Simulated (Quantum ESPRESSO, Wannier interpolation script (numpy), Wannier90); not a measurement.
# Spin Hall response of 2H MoS2 monolayer, part 2 of 3

Aim: the intrinsic spin Hall conductivity of 2H MoS2 monolayer and its change with filling.

Quantum ESPRESSO and Wannier90; PBE, plane waves, spinors with spin–orbit coupling; Wannier interpolation.

So far. Step 3 (Relaxation): Over 1 geometries the lattice constant goes from 3.184 to 3.184 Å and the thickness between the outer atoms from 3.13 to 3.13 Å; the total force ends at 0.012 eV/Å. Step 4 (The state with spin–orbit coupling): The run, held to time reversal, converged; its Fermi energy lies at 1.03 eV on this program's zero.

### 8. Subspace and localisation

Level of this step: PBE plane-wave DFT on spinors with spin-orbit coupling, PseudoDojo norm-conserving fully relativistic potentials; Wannier functions (Wannier90).

Wannier90 first disentangles the subspace, then fixes the gauge.

Input file w.win:

```
num_wann = 28
num_bands = 94
exclude_bands = 1-8
dis_win_max = 23.08
dis_froz_max = 4.97
dis_num_iter = 200
dis_conv_tol = 1e-7
dis_mix_ratio = 0.8
num_iter = 200
conv_tol = 1e-6
conv_window = 4
num_print_cycles = 50
guiding_centres = true
spinors = true
spn_formatted = true
write_u_matrices = true
begin projections
f=0.000000,0.000000,0.500000:s;d
f=0.333333,0.666667,0.595637:s;p
f=0.333333,0.666667,0.404363:s;p
end projections
begin unit_cell_cart
ang
 3.18436285 0.00000000 0.00000000
 -1.59218142 2.75773912 0.00000000
 0.00000000 0.00000000 16.35000000
end unit_cell_cart
begin atoms_frac
Mo 0.00000000 0.00000000 0.50000000
S 0.33333333 0.66666667 0.59563663
S 0.33333333 0.66666667 0.40436337
end atoms_frac
mp_grid = 5 5 1
begin kpoints
 0.0000000000 0.0000000000 0.0000000000
 0.0000000000 0.2000000000 0.0000000000
 0.0000000000 0.4000000000 0.0000000000
 ... (the rest of the uniform mesh)
end kpoints
```

The run is started by

```console
$ OMP_NUM_THREADS=1 mpirun -n 4 wannier90.x w > wannier90.out
```

Log:

```text
[excerpt: banners, tables of k-points and intermediate centres left out]
                                    SYSTEM
                                    ------
                              Lattice Vectors (Ang)
                    a_1     3.184363   0.000000   0.000000
                    a_2    -1.592181   2.757739   0.000000
                    a_3     0.000000   0.000000  16.350000
                   Unit Cell Volume:     143.57985  (Ang^3)
                        Reciprocal-Space Vectors (Ang^-1)
                    b_1     1.973137   1.139191  -0.000000
                    b_2     0.000000   2.278383   0.000000
                    b_3     0.000000  -0.000000   0.384293
 *----------------------------------------------------------------------------*
 |   Site       Fractional Coordinate          Cartesian Coordinate (Ang)     |
 +----------------------------------------------------------------------------+
 | mo   1   0.00000   0.00000   0.50000   |    0.00000   0.00000   8.17500    |
 | s    1   0.33333   0.66667   0.59564   |   -0.00000   1.83849   9.73866    |
 | s    2   0.33333   0.66667   0.40436   |   -0.00000   1.83849   6.61134    |
 *----------------------------------------------------------------------------*
                                ------------
                                K-POINT GRID
                                ------------
             Grid size =  5 x  5 x  1      Total points =   25
 *---------------------------------- MAIN ------------------------------------*
 |  Number of Wannier Functions               :                28             |
 |  Number of Objective Wannier Functions     :                28             |
[... cut ...]
[... further iterations ...]
    100    -0.938E-03     0.0528607151       47.8426937031       3.81  <-- CONV
    150    -0.258E-03     0.0212439459       47.8153081110       4.12  <-- CONV
    200    -0.161E-03     0.0156378475       47.8042872950       4.42  <-- CONV
 Final State
  WF centre and spread    1  ( -0.000775, -0.010187,  8.175000 )     7.89505096
  WF centre and spread    2  ( -0.000775, -0.010187,  8.175000 )     7.89505096
  WF centre and spread    3  ( -0.002064, -0.031395,  8.175000 )     1.33973581
  WF centre and spread    4  ( -0.002064, -0.031395,  8.175000 )     1.33973581
  WF centre and spread    5  ( -0.000007,  0.000068, -8.175000 )     1.47974463
  WF centre and spread    6  ( -0.000007,  0.000068, -8.175000 )     1.47974463
  WF centre and spread    7  ( -0.000109, -0.000049, -8.175000 )     1.47826067
  WF centre and spread    8  ( -0.000109, -0.000049, -8.175000 )     1.47826067
  WF centre and spread    9  ( -0.000080,  0.099817, -8.175000 )     1.23323864
  WF centre and spread   10  ( -0.000080,  0.099817, -8.175000 )     1.23323864
  WF centre and spread   11  (  0.000735, -0.056760, -8.175000 )     1.23324875
  WF centre and spread   12  (  0.000735, -0.056760, -8.175000 )     1.23324875
  WF centre and spread   13  ( -0.277563,  2.033579, -6.941930 )     1.17628769
  WF centre and spread   14  ( -0.277563,  2.033579, -6.941930 )     1.17628768
  WF centre and spread   15  ( -0.178918,  1.953088, -6.163386 )     1.15857588
  WF centre and spread   16  ( -0.178918,  1.953088, -6.163386 )     1.15857588
  WF centre and spread   17  (  0.457721,  2.016248, -6.657047 )     1.14468647
  WF centre and spread   18  (  0.457721,  2.016248, -6.657047 )     1.14468647
  WF centre and spread   19  (  0.004571,  1.347024, -6.668496 )     1.14188204
  WF centre and spread   20  (  0.004571,  1.347024, -6.668496 )     1.14188204
  WF centre and spread   21  ( -0.277563,  2.033579,  6.941930 )     1.17628769
  WF centre and spread   22  ( -0.277563,  2.033579,  6.941930 )     1.17628769
  WF centre and spread   23  ( -0.178918,  1.953088,  6.163386 )     1.15857588
  WF centre and spread   24  ( -0.178918,  1.953088,  6.163386 )     1.15857588
  WF centre and spread   25  (  0.457721,  2.016248,  6.657047 )     1.14468647
  WF centre and spread   26  (  0.457721,  2.016248,  6.657047 )     1.14468647
  WF centre and spread   27  (  0.004571,  1.347024,  6.668496 )     1.14188204
  WF centre and spread   28  (  0.004571,  1.347024,  6.668496 )     1.14188204
  Sum of centres and spreads (  0.018643, 29.402742,-32.700000 )    47.80428724
         Spreads (Ang^2)       Omega I      =    29.416115548
        ================       Omega D      =    13.182377087
                               Omega OD     =     5.205794660
    Final Spread (Ang^2)       Omega Total  =    47.804287295
 Writing checkpoint file w.chk... done
 *---------------------------------------------------------------------------*
 |                               PLOTTING                                    |
 *---------------------------------------------------------------------------*
 *===========================================================================*
 *===========================================================================*
 All done: wannier90 exiting
```

Numbers from this step:

```yaml
gauge_invariant_spread: 29.42 Å²
diagonal_spread: 13.18 Å²
off_diagonal_spread: 5.206 Å²
total_spread: 47.80 Å²
```

### 9. Check of the interpolation

Before any sum the model is held against the path.

Input file w.win:

```
(the same file with)
geninterp = true
```

The run is started by

```console
$ OMP_NUM_THREADS=1 postw90.x w > geninterp.out
```

Log:

```text
[excerpt: banners, tables of k-points and intermediate centres left out]
                                    SYSTEM
                                    ------
                              Lattice Vectors (Ang)
                    a_1     3.184363   0.000000   0.000000
                    a_2    -1.592181   2.757739   0.000000
                    a_3     0.000000   0.000000  16.350000
                   Unit Cell Volume:     143.57985  (Ang^3)
                        Reciprocal-Space Vectors (Ang^-1)
                    b_1     1.973137   1.139191  -0.000000
                    b_2     0.000000   2.278383   0.000000
                    b_3     0.000000  -0.000000   0.384293
 *----------------------------------------------------------------------------*
 |   Site       Fractional Coordinate          Cartesian Coordinate (Ang)     |
 +----------------------------------------------------------------------------+
 | mo   1   0.00000   0.00000   0.50000   |    0.00000   0.00000   8.17500    |
 | s    1   0.33333   0.66667   0.59564   |   -0.00000   1.83849   9.73866    |
 | s    2   0.33333   0.66667   0.40436   |   -0.00000   1.83849   6.61134    |
 *----------------------------------------------------------------------------*
 *-------------------------------- POSTW90 -----------------------------------*
 |  Number of Wannier Functions               :                28             |
 |  Number of electrons per state             :                 1             |
 |  Scissor shift applied to conduction bands :             0.000             |
 |  Number of valence bands                   :       not defined             |
 |  Fermi energy (eV)                         :             0.000             |
 |  Output verbosity (1=low, 5=high)          :                 1             |
[... cut ...]
 *----------------------------------------------------------------------------*
 *----------------------------------------------------------------------------*
 *------------------------Generic Band Interpolation--------------------------*
 |  Compute Properties at given k-points      :                 T             |
 |  Calculate band gradients                  :                 F             |
 |  Write data into a single file             :                 T             |
 *----------------------------------------------------------------------------*
 *---------------------------------- K-MESH ----------------------------------*
 +----------------------------------------------------------------------------+
 |                    Distance to Nearest-Neighbour Shells                    |
 |                    ------------------------------------                    |
 |          Shell             Distance (Ang^-1)          Multiplicity         |
 |          -----             -----------------          ------------         |
 +----------------------------------------------------------------------------+
 | The b-vectors are chosen automatically                                     |
 | The following shells are used:                       1,  2                 |
 +----------------------------------------------------------------------------+
 |                        Shell   # Nearest-Neighbours                        |
 |                        -----   --------------------                        |
 |                          1               2                                 |
 |                          2               6                                 |
 +----------------------------------------------------------------------------+
 | Completeness relation is fully satisfied [Eq. (B1), PRB 56, 12847 (1997)]  |
 +----------------------------------------------------------------------------+
 |                  b_k Vectors (Ang^-1) and Weights (Ang^2)                  |
 |                  ----------------------------------------                  |
 |            No.         b_k(x)      b_k(y)      b_k(z)        w_b           |
 |            ---        --------------------------------     --------        |
 +----------------------------------------------------------------------------+
 |                           b_k Directions (Ang^-1)                          |
 |                           -----------------------                          |
 |            No.           x           y           z                         |
 |            ---        --------------------------------                     |
 +----------------------------------------------------------------------------+
 Reading restart information from file w.chk :
 written on   at 00:14:26 ... done
 *---------------------------------------------------------------------------*
 |                      Generic Band Interpolation routines                  |
 *---------------------------------------------------------------------------*
 |                                All done.                                  |
 *---------------------------------------------------------------------------*
 *===========================================================================*
 *===========================================================================*
 All done: postw90 exiting
```

Wannier model against the run's bands. The electronic bands at the labelled points (eV, zero at the Fermi level; # counts the bands kept):

| point | #11 | #12 | #13 | #14 | #15 | #16 | #17 | #18 |
| --- | --- | --- | --- | --- | --- | --- | --- | --- |
| Γ | -2.38 | -2.38 | -0.92 | -0.92 | 1.80 | 1.80 | 1.88 | 1.88 |
| halfway | -2.26 | -2.26 | -1.63 | -1.63 | 1.19 | 1.19 | 1.45 | 1.45 |
| M | -1.90 | -1.90 | -1.72 | -1.72 | 1.28 | 1.28 | 1.85 | 1.85 |
| halfway | -2.79 | -2.78 | -1.48 | -1.35 | 1.10 | 1.14 | 2.13 | 2.28 |
| K | -3.09 | -3.05 | 0.47 | 0.47 | 2.07 | 2.10 | 2.33 | 2.35 |
| halfway | -1.98 | -1.94 | -1.80 | -1.73 | 0.80 | 0.86 | 1.59 | 1.61 |
| Γ | -2.38 | -2.38 | -0.92 | -0.92 | 1.80 | 1.80 | 1.88 | 1.88 |

The same for DFT:

| point | #11 | #12 | #13 | #14 | #15 | #16 | #17 | #18 |
| --- | --- | --- | --- | --- | --- | --- | --- | --- |
| Γ | -2.38 | -2.38 | -0.92 | -0.92 | 1.80 | 1.80 | 1.88 | 1.88 |
| M | -1.90 | -1.90 | -1.54 | -1.54 | 1.31 | 1.31 | 1.83 | 1.83 |
| K | -3.08 | -3.05 | -1.01 | -0.86 | 0.74 | 0.75 | 2.12 | 2.16 |
| Γ | -2.38 | -2.38 | -0.92 | -0.92 | 1.80 | 1.80 | 1.88 | 1.88 |

Read from the output:

- miss along the path near the Fermi energy, r.m.s.: 0.178 eV
- miss along the path near the Fermi energy, largest: 1.479 eV

[end of part 2 of 3]

[Logs and program files are shortened in this print: banners, set-up blocks, solver, clock and traceback lines can be left out without a mark of their own.]

[Logs are printed without paths, hosts, clocks, repeated set-up lines and the standing remarks that a program may print on its own settings, such as how far it seeks lower states.]

[Hosts, paths, dates, database ids (printed as entryN), source tags and the programs' standing remarks are cut or masked in the printed files.]

[Where a cell is said to come from a database of computed structures, the database is the Materials Project.]

[Lattice constants of own cells that a recipe calls measured were typed without a cited source.]

[This study's Quantum ESPRESSO runs used version 7.5.]
